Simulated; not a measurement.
# Band gap of InF3 (R-3c) from density functionals to GW

What gap does each level of theory give for InF3 (R-3c), and in what time?

Method: density functionals, hybrids and G0W0, plane waves, PAW.

## (1) The structure

It takes space group R-3c (No. 167, trigonal). Conventional cell: a = 5.204 Å, b = 5.204 Å, c = 14.723 Å, α = 90.00°, β = 90.00°, γ = 120.00°. Nearest to In lie 6 F at 2.08 Å. Nearest to F lie 2 In at 2.08 Å. Farther neighbours and most contacts between anions are not listed.

As a file:

```cif
data_structure
_symmetry_space_group_name_H-M 'R-3c:H'
_symmetry_Int_Tables_number 167
_cell_length_a 5.2043
_cell_length_b 5.2043
_cell_length_c 14.7225
_cell_angle_alpha 90.000
_cell_angle_beta 90.000
_cell_angle_gamma 120.000
_cell_volume 345.33
loop_
_atom_site_label
_atom_site_type_symbol
_atom_site_symmetry_multiplicity
_atom_site_Wyckoff_symbol
_atom_site_fract_x
_atom_site_fract_y
_atom_site_fract_z
_atom_site_occupancy
In1 In 6 b 0.66667 0.33333 0.33333 1
F1 F 18 e 0.64571 0.64571 0.25000 1
```

The cell and positions are those that the Materials Project relaxed with its own functionals (PBE, PBE+U or r2SCAN), kept fixed. The default PAW set here is soft_2. Its files were made with PBE.

## (2) LDA on the 6×6×6 mesh

Levels along a band path and on the mesh show where this functional puts the band edges.

This step: DFT, LDA, plane waves, PAW.

input.yaml

```yaml
crystal:
  lattice:
    - [2.6021411829, 1.5023469124, 4.9075061345]
    - [-2.6021411829, 1.5023469124, 4.9075061345]
    - [0.0, -3.0046938249, 4.9075061345]
  atoms:
    - { symbol: In, position: [0.5, 0.5, 0.5] }
    - { symbol: In, position: [0.0, 0.0, 0.0] }
    - { symbol: F, position: [0.39570922, 0.75, 0.10429078] }
    - { symbol: F, position: [0.75, 0.10429078, 0.39570922] }
    - { symbol: F, position: [0.89570922, 0.60429078, 0.25] }
    - { symbol: F, position: [0.25, 0.89570922, 0.60429078] }
    - { symbol: F, position: [0.60429078, 0.25, 0.89570922] }
    - { symbol: F, position: [0.10429078, 0.39570922, 0.75] }
kpoints:
  mp_grid: { grid: [6, 6, 6] }
  band_path:
    path:
      - [[0.0, 0.0, 0.0], [0.5, 0.5, 0.5], [0.77085528, 0.22914472, 0.5]]
      - [[0.5, -0.22914472, 0.22914472], [0.5, 0.0, 0.0], [0.0, 0.0, 0.0], [0.36457236, -0.36457236, 0.0]]
      - [[0.63542764, 0.0, 0.36457236], [0.5, 0.0, 0.5], [0.0, 0.0, 0.0]]
    npoints: 10
hamiltonian:
  xc: lda
scf:
  occupations: { method: fermi_dirac, width: 0.02 }
  n_extra_bands: 6
output:
  eigenvalues: true
  write_density: true
  write_potential: true
  elf: true
  volumetric_format: npy
```

On the command line:

```console
$ dft run input.yaml --threads 3 --pin off --max-ram 92160MiB --backend cuda --events-out ev --progress --plain --runs-dir out --devices 1 --max-vram 13GiB  # rebuilt from the run's record
```

Numbers of over 12 decimals in the logs are rounded to 6 here.

What it wrote:

```text
scf.n_extra_bands = 6 over 34 filled bands (N_el = 68.0): the run solves 40 bands
GPUs: using 1 of 1 available (devices: 1).
Engine: dft, x86_64-unknown-linux-gnu
Pseudopotentials: kind: paw
Pseudopotential: In, paw, valence charge 13, recommended cutoff 420 eV (normal), In.paw
Pseudopotential: F, paw, valence charge 7, recommended cutoff 420 eV (normal), F.paw
Functional definition: SPW92
  exchange = slater_x
  correlation = pw_c
device memory: the entry about to start is reckoned to put 2.3 GiB on a device that reports 33.2 GiB free (of which the cap on the GPU budget leaves the run 13.0 GiB)
GPU FFT provider: cuFFT
GPU libraries: cuBLAS 13.8.2, cuFFT 12.4.0, cuSOLVER 12.3.4
Crystal: 8 atoms, lattice volume = 115.110 Å³
Basis set: ecut = 420 eV, 2249 PW (Γ)
Bands: 40, of which v1, the nominal top of the filled ones, is band 34 counted from 1 (33 counted from 0)
Symmetry: 12 space group operations
Space group: R-3c (ITA 167), of the structure as read, at distance tolerance 4.9e-5 Å
k-points: 32 of 216
Non-local potential: In, projectors of the file, l = 0: 2, l = 1: 2, l = 2: 2, l = 3: 2
Non-local potential: F, projectors of the file, l = 0: 2, l = 1: 2, l = 2: 1
PAW form: soft (Blöchl's): semilocal exchange-correlation on the pseudo side does not see the compensation charge
PAW frozen core: In, regenerated for the run's functional, and the local potential with it (the file was generated under x = pbe(κ = 0.804, μ = 0.219515), c = pbe(β = 0.066725))
PAW frozen core: F, regenerated for the run's functional, and the local potential with it (the file was generated under x = pbe(κ = 0.804, μ = 0.219515), c = pbe(β = 0.066725))
PAW one-centre angular grid: In, 590 points (default); XC on 64 Gauss nodes
PAW one-centre angular grid: F, 110 points (default); XC on 64 Gauss nodes
Initial density: superposition of atomic densities (neutral atoms: chi_scale 0, normalization atom), corrected by the library's trained network
Initial wavefunctions: pseudopotential atomic-orbital guess
GPU buffer pool allocated for 64000 grid points (all kernels)
GPU transforms: local potential and band sums: pruned to the plane-wave sphere, on 40×40×40
Functional: x = slater, c = lda
SCF iter   1: F=—  HF=-15679.966139 eV  |F-HF|=—  |Δ(HF+E_count)|=         —  Δρ=2.04e-2  dr2=3.33e-1  ethr=1.77e-3  ⟨swp⟩=6.7  Hψ=5161  notcnv=0
preconditioner: auto → Resta (q_TF=auto, 2.499 Å⁻¹)  ε∞=3.9  [insulator: Δε(μ)=3.795 eV  Ē_g=16.863 eV  σ=0.020 eV  W_gap=1.00  n_scr=26 (ndim 8)  ℏωp=28.5 eV  f_vac=0.174  D(μ)=0.00/eV (n_scr^D=0)  ε∞_Penn≈3.9]
SCF iter   2: F=—  HF=-15679.867734 eV  |F-HF|=—  |Δ(HF+E_count)|=   9.84e-2  Δρ=4.93e-3  dr2=1.04e-2  ethr=4.89e-4  ⟨swp⟩=2.0  Hψ=2149  notcnv=0  defer=64
SCF iter   3: F=—  HF=-15679.864564 eV  |F-HF|=—  |Δ(HF+E_count)|=   3.17e-3  Δρ=1.93e-3  dr2=2.62e-3  ethr=1.53e-5  ⟨swp⟩=2.0  Hψ=2233  notcnv=0  defer=64
SCF iter   4: F=—  HF=-15679.863992 eV  |F-HF|=—  |Δ(HF+E_count)|=   5.73e-4  Δρ=6.30e-4  dr2=3.19e-4  ethr=3.86e-6  ⟨swp⟩=1.0  Hψ=1216  notcnv=0  defer=64
SCF iter   5: F=—  HF=-15679.864059 eV  |F-HF|=—  |Δ(HF+E_count)|=   6.75e-5  Δρ=9.04e-5  dr2=9.52e-6  ethr=4.69e-7  ⟨swp⟩=2.2  Hψ=1580  notcnv=0  defer=64
SCF iter   6: F=—  HF=-15679.863828 eV  |F-HF|=—  |Δ(HF+E_count)|=   2.31e-4  Δρ=9.92e-6  dr2=1.94e-7  ethr=1.40e-8  ⟨swp⟩=2.8  Hψ=2162  notcnv=0  defer=64
SCF iter   7: F=-15679.863828 eV  HF=-15679.863828 eV  |F-HF|=1.49e-9  |Δ(HF+E_count)|=   2.56e-8  Δρ=2.89e-6  dr2=1.01e-8  ethr=1.47e-10  ⟨swp⟩=8.2  Hψ=3510  notcnv=0
SCF 1 converged in 7 iterations: F = -15679.863828 eV  dr2 = 1.01e-8
[...]
device memory: the entry about to start is reckoned to put 2.3 GiB on a device that reports 30.5 GiB free (of which the cap on the GPU budget leaves the run 13.0 GiB)
NSCF: frozen V_eff on 73 k-points
SCF converged after 7 iterations
Free energy (F): -15679.863828 eV
Harris-Foulkes:  -15679.863828 eV  (|F-HF|=1.49e-9)
Internal energy: -15679.863828 eV  (E = F + TS)
E sigma→0 (E₀):  -15679.863828 eV
Fermi energy:    3.244714 eV
--- Per-component energies (eV) ---
  E_band       = -404.695329
  E_kinetic    = 1718.627671
  E_local      = -6290.708364  (includes V_loc(G=0)·N_el)
  E_nonlocal   = 1205.903835
  E_hartree    = 2396.045064
  E_xc         = -885.475208
  E_vxc        = -796.782062  (∫ρ·V_xc dr)
  E_paw        = -9172.523430  (= ΣΔE_a)
  E_vpaw       = -1033.846209  (= ΣTr[D̂ρ^β])
  E_aug_tail   = 0.012177  (compensation charges beyond the density's cutoff)
  E_ewald      = -4652.994155
  E_core_change = 1.248583  (= ΣΔE_core)
  E_smearing   = -0.000000  (= −TS)
  E_closure    = 0.000000  (closes the sum)
  Σ components = -15679.863828   (vs F -15679.863828, Δ=0.00e0)
--- Band table (eV; the first three rows and the last of 32) ---
  k-point 0: bands = [... 30 lower, 1.0245, 1.0245, 1.1790, 1.1790, 5.2268, 10.6602, 11.6223, 12.7246, ... 2 higher]
  k-point 1: bands = [... 30 lower, 0.9861, 0.9975, 1.1126, 1.1692, 5.6467, 10.1316, 11.9399, 12.3570, ... 2 higher]
  k-point 2: bands = [... 30 lower, 0.8880, 0.9500, 1.0842, 1.1269, 6.6391, 9.0612, 12.0547, 12.5418, ... 2 higher]
  k-point 31: bands = [... 30 lower, 1.0878, 1.0878, 1.0878, 1.0878, 7.6510, 7.6510, 12.9091, 12.9091, ... 2 higher]
```

Elapsed: 7.5 s, on 1 × NVIDIA H100 80GB HBM3 (shared by 6 runs) with 3 threads of AMD EPYC 7R13 (Zen 3), shared host; peak memory 0.94 GiB.

In the SCF lines HF is the Harris–Foulkes energy and dr2 the Hartree energy of the density residual, in eV; the loop may stop once dr2 is under the threshold and the program's other checks hold. Hψ counts applications of the Hamiltonian.

Numbers from this step:

| Item | Value |
| --- | --- |
| filled bands | 34 |
| gap | 4.013 eV |
| valence top at | F |
| conduction bottom at | Γ |
| least direct gap | 4.048 eV |

Over mesh and path the gap is 4.013 eV, from k = (0.500, 0.000, 0.500) to k = Γ. The least direct gap found is 4.048 eV, at k = Γ.

## (3) LDA+SOC on the 6×6×6 mesh

This run has two-component orbitals with spin-orbit coupling.

This step: DFT, LDA with spin-orbit coupling, plane waves, PAW.

input.yaml, the sections that differ from step 2:

```yaml
kpoints:
  mp_grid: { grid: [6, 6, 6] }
  band_path:
    path:
      - [0.0, 0.0, 0.0]
      - [0.5, 0.5, 0.5]
      - [0.77085528, 0.22914472, 0.5]
      - [0.5, -0.22914472, 0.22914472]
      - [0.5, 0.0, 0.0]
      - [0.36457236, -0.36457236, 0.0]
      - [0.63542764, 0.0, 0.36457236]
      - [0.5, 0.0, 0.5]
    npoints: 1
scf:
  occupations: { method: fixed }
  n_extra_bands: 12
magnetization:
  noncollinear: true
  spin_orbit: true
# crystal, hamiltonian, output: as in step 2
```

What it wrote:

```text
[...]
GPUs: using 1 of 1 available (devices: 1).
[...]
non-collinear run that drives no moment, with spin-orbit: no starting moment large enough to seed its density (crystal.atoms[].spin), no starting occupations that ask for one, no magnetisation constraint and no magnetic field, so the semilocal B_xc is pinned to zero
[...]
GPU FFT provider: cuFFT
GPU libraries: cuBLAS 13.8.2, cuFFT 12.4.0, cuSOLVER 12.3.4
Crystal: 8 atoms, lattice volume = 115.110 Å³
Basis set: ecut = 420 eV, 2249 PW (Γ)
Bands: 80, of which v1, the nominal top of the filled ones, is band 68 counted from 1 (67 counted from 0)
Symmetry: 12 space group operations + 12 with time reversal
[...]
k-points: 32 of 216
Projection manifold: j_resolved (fully-relativistic pseudo-atomic orbitals)
[...]
GPU buffer pool allocated for 64000 grid points (all kernels)
[...]
site 3: m = (+0.0000, +0.0000, +0.0000) μB, |m| = 0.0000 μB  (R = 0.86 Å)
  site 4: m = (+0.0000, +0.0000, +0.0000) μB, |m| = 0.0000 μB  (R = 0.86 Å)
  site 5: m = (+0.0000, +0.0000, +0.0000) μB, |m| = 0.0000 μB  (R = 0.86 Å)
  site 6: m = (+0.0000, +0.0000, +0.0000) μB, |m| = 0.0000 μB  (R = 0.86 Å)
  site 7: m = (+0.0000, +0.0000, +0.0000) μB, |m| = 0.0000 μB  (R = 0.86 Å)
Free energy (F): -15683.538199 eV
[...]
Internal energy: -15683.538199 eV  (E = F + TS)
E sigma→0 (E₀):  -15683.538199 eV
Fermi energy:    1.214359 eV
[...]
--- Band table (eV; the first three rows and the last of 32) ---
  k-point 0: bands = [... 64 lower, 1.1648, 1.1648, 1.1937, 1.1937, 5.2290, 5.2290, 10.6628, 10.6628, ... 8 higher]
  k-point 1: bands = [... 64 lower, 1.1113, 1.1113, 1.1709, 1.1709, 5.6486, 5.6486, 10.1288, 10.1288, ... 8 higher]
  k-point 2: bands = [... 64 lower, 1.0839, 1.0839, 1.1273, 1.1273, 6.6400, 6.6400, 9.0587, 9.0587, ... 8 higher]
  k-point 31: bands = [... 64 lower, 1.1023, 1.1023, 1.1023, 1.1023, 7.6507, 7.6507, 7.6507, 7.6507, ... 8 higher]
[key lines of the parts left out:]
SCF converged after 8 iterations
Magnetization: |M| = 0.0000 μB,  M = (+0.0000, +0.0000, +0.0000) μB
```

Run time: 9.8 s. Hardware: 1 × NVIDIA H100 80GB HBM3 (shared by 6 runs) with 3 threads; peak memory 1.1 GiB.

This step gave:

```
gap                  : 4.015 eV
valence top at       : F
conduction bottom at : Γ
least direct gap     : 4.035 eV
```

Over mesh and listed points the gap is 4.015 eV, from k = (0.500, 0.000, 0.500) to k = Γ. The least direct gap found is 4.035 eV, at k = Γ. LDA+SOC against LDA: 4.015 − 4.013 = +0.002 eV, with the same mesh, set of files (read in its fully relativistic form for the spin-orbit run) and cutoff, and both edges at the same k points. The spin-orbit run sees mesh and listed points alone, so its gap is an upper bound: the coupling can move an edge off these points, and the change over the zone, its sign included where it is small, is not known.

## (4) r2SCAN on the 6×6×6 mesh

r2SCAN is a meta-GGA: it depends on the kinetic-energy density as well as on the density and its gradient.

This step: DFT, r2SCAN, plane waves, PAW.

Edit input.yaml of step 3 so:

```diff
@@ -28,9 +28,6 @@
 hamiltonian:
-  xc: lda
+  xc: r2scan
 scf:
   occupations: { method: fixed }
-  n_extra_bands: 12
-magnetization:
-  noncollinear: true
-  spin_orbit: true
+  n_extra_bands: 6
 output:
```

What it wrote:

```text
[...]
GPUs: using 1 of 1 available (devices: 1).
[...]
GPU FFT provider: cuFFT
GPU libraries: cuBLAS 13.8.2, cuFFT 12.4.0, cuSOLVER 12.3.4
Crystal: 8 atoms, lattice volume = 115.110 Å³
Basis set: ecut = 500 eV, 2957 PW (Γ), exchange–correlation on 180×180×180 points (64 copies of the dense FFT grid, shifted against one another)
[...]
--- Band table (eV; the first three rows and the last of 32) ---
  k-point 0: bands = [... 30 lower, 0.8675, 0.8675, 0.9824, 0.9824, 6.0961, 11.7303, 12.7201, 13.9119, ... 2 higher]
  k-point 1: bands = [... 30 lower, 0.8306, 0.8410, 0.9013, 0.9604, 6.5088, 11.1820, 13.0415, 13.4914, ... 2 higher]
  k-point 2: bands = [... 30 lower, 0.7271, 0.7408, 0.8707, 0.9154, 7.5183, 10.0602, 13.1406, 13.6350, ... 2 higher]
  k-point 31: bands = [... 30 lower, 0.8822, 0.8822, 0.8822, 0.8822, 8.5546, 8.5546, 13.9902, 13.9902, ... 2 higher]
[key lines of the parts left out:]
SCF converged after 7 iterations
Free energy (F): -16087.199012 eV
Fermi energy:    1.012765 eV
```

Elapsed: 7 s, on 1 × NVIDIA H100 80GB HBM3 (shared by 6 runs) with 3 threads; peak memory 1.2 GiB.

This step gave:

* gap: 5.083 eV
* valence top at: F
* conduction bottom at: Γ
* least direct gap: 5.114 eV

Over mesh and listed points the gap is 5.083 eV, from k = (0.500, 0.000, 0.500) to k = Γ. The least direct gap found is 5.114 eV, at k = Γ. r2SCAN against LDA: 5.083 − 4.013 = +1.070 eV. The runs also differ in plane-wave cutoff (420 eV and 500 eV), so how much of this comes from the functional alone is not known.

## (5) HSE06 on the 4×4×4 mesh

HSE06 mixes in a quarter of exact exchange at short range.

This step: DFT, HSE06, plane waves, PAW.

Edit input.yaml of step 4 so:

```diff
@@ -15,3 +15,3 @@
 kpoints:
-  mp_grid: { grid: [6, 6, 6] }
+  mp_grid: { grid: [4, 4, 4] }
   band_path:
@@ -28,3 +28,3 @@
 hamiltonian:
-  xc: r2scan
+  xc: hse06
 scf:
@@ -34,5 +34 @@
   eigenvalues: true
-  write_density: true
-  write_potential: true
-  elf: true
-  volumetric_format: npy
```

What it wrote:

```text
[...]
GPUs: using 1 of 1 available (devices: 1).
[...]
davidson cushion auto → on  (no smearing: the cushion is to keep the highest requested band from converging to the state above it; pin scf.eigensolver.cushion to override)
[...]
GPU FFT provider: cuFFT
GPU libraries: cuBLAS 13.8.2, cuFFT 12.4.0, cuSOLVER 12.3.4
Crystal: 8 atoms, lattice volume = 115.110 Å³
Basis set: ecut = 420 eV, 2249 PW (Γ)
[...]
Fermi energy:    0.007303 eV
[...]
--- Band table (eV; the first three rows and the last of 13) ---
  k-point 0: bands = [... 30 lower, -0.1797, -0.1797, 0.0007, 0.0007, 6.4451, 12.3517, 13.0570, 14.2648, ... 2 higher]
  k-point 1: bands = [... 30 lower, -0.2266, -0.2265, -0.1811, -0.1444, 7.3283, 11.1750, 13.6109, 13.6981, ... 2 higher]
  k-point 2: bands = [... 30 lower, -0.3662, -0.3662, -0.2148, -0.2148, 9.2052, 9.2052, 13.6561, 13.6561, ... 2 higher]
  k-point 12: bands = [... 30 lower, -0.1932, -0.1932, -0.1932, -0.1932, 8.9787, 8.9787, 14.4350, 14.4350, ... 2 higher]
[key lines of the parts left out:]
Free energy (F): -16056.115075 eV
```

The job ended after 31 s (1 × NVIDIA H100 80GB HBM3 (shared by 6 runs) with 3 threads; peak memory 1.4 GiB).

This step gave:

| Quantity | Value |
| --- | --- |
| gap | 6.438 eV |
| valence top at | F |
| conduction bottom at | Γ |
| least direct gap | 6.444 eV |
| exact-exchange fraction | 0.25 |

Over mesh and listed points the gap is 6.438 eV, from k = (0.500, 0.000, 0.500) to k = Γ. The least direct gap found is 6.444 eV, at k = Γ. HSE06 against LDA: 6.438 − 4.013 = +2.425 eV. The runs also differ in mesh (6×6×6 and 4×4×4), so how much of this comes from the functional alone is not known.

## (6) PBE0 on the 4×4×4 mesh

PBE0 mixes in a quarter of exact exchange at all distances.

This step: DFT, PBE0, plane waves, PAW.

Edit input.yaml of step 5 so:

```diff
@@ -28,3 +28,3 @@
 hamiltonian:
-  xc: hse06
+  xc: pbe0
 scf:
```

What it wrote:

```text
[...]
GPUs: using 1 of 1 available (devices: 1).
[...]
GPU FFT provider: cuFFT
GPU libraries: cuBLAS 13.8.2, cuFFT 12.4.0, cuSOLVER 12.3.4
Crystal: 8 atoms, lattice volume = 115.110 Å³
Basis set: ecut = 420 eV, 2249 PW (Γ)
Bands: 40, of which v1, the nominal top of the filled ones, is band 34 counted from 1 (33 counted from 0)
Symmetry: 12 space group operations
[...]
k-points: 13 of 64
[...]
Fermi energy:    -0.400697 eV
[...]
--- Band table (eV; the first three rows and the last of 13) ---
  k-point 0: bands = [... 30 lower, -0.5936, -0.5936, -0.4077, -0.4077, 6.7938, 12.7388, 13.4169, 14.6283, ... 2 higher]
  k-point 1: bands = [... 30 lower, -0.6402, -0.6380, -0.5910, -0.5574, 7.6859, 11.5528, 13.9779, 14.0621, ... 2 higher]
  k-point 2: bands = [... 30 lower, -0.7822, -0.7822, -0.6285, -0.6285, 9.5749, 9.5749, 14.0262, 14.0262, ... 2 higher]
  k-point 12: bands = [... 30 lower, -0.6060, -0.6060, -0.6060, -0.6060, 9.3474, 9.3474, 14.8109, 14.8109, ... 2 higher]
[key lines of the parts left out:]
Free energy (F): -16055.384217 eV
```

Run time: 22 s. Hardware: 1 × NVIDIA H100 80GB HBM3 (shared by 6 runs) with 3 threads; peak memory 1.4 GiB.

This step gave:

```yaml
gap: 7.195 eV
valence_top_at: F
conduction_bottom_at: Γ
least_direct_gap: 7.201 eV
exact_exchange_fraction: 0.25
```

Over mesh and listed points the gap is 7.195 eV, from k = (0.500, 0.000, 0.500) to k = Γ. The least direct gap found is 7.201 eV, at k = Γ. PBE0 against HSE06: 7.195 − 6.438 = +0.757 eV, with the same mesh, files and cutoff, and both edges at the same k points.

(Part 1 of 2 ends here.)

[Paths, hosts, dates, memory and timing lines, banners, echoed tables and standing remarks are left out of the program output.]

[Logs are printed without paths, hosts, clocks, repeated set-up lines and the standing remarks that a program may print on its own settings, such as how far it seeks lower states.]

[Runs of the session that timed out or met a known fault of the program may be left out.]

[Cells called generated may have been cut or substituted from an entry of the Crystallography Open Database or the Materials Project.]

[Hosts, paths, dates, database ids (printed as entryN), source tags and the programs' standing remarks are cut or masked in the printed files.]

[Where an RPA ε∞ is given, it is that of the G0W0 mesh and is not shown converged in it. Names of k-points follow the symmetry that the program found, which can be lower than the space group named. Band edges on a path are those of the sampled points; other points can move an edge, and change direct to indirect where valleys lie close.]

[Hybrid gaps are those of their k-mesh and are not shown converged in it.]
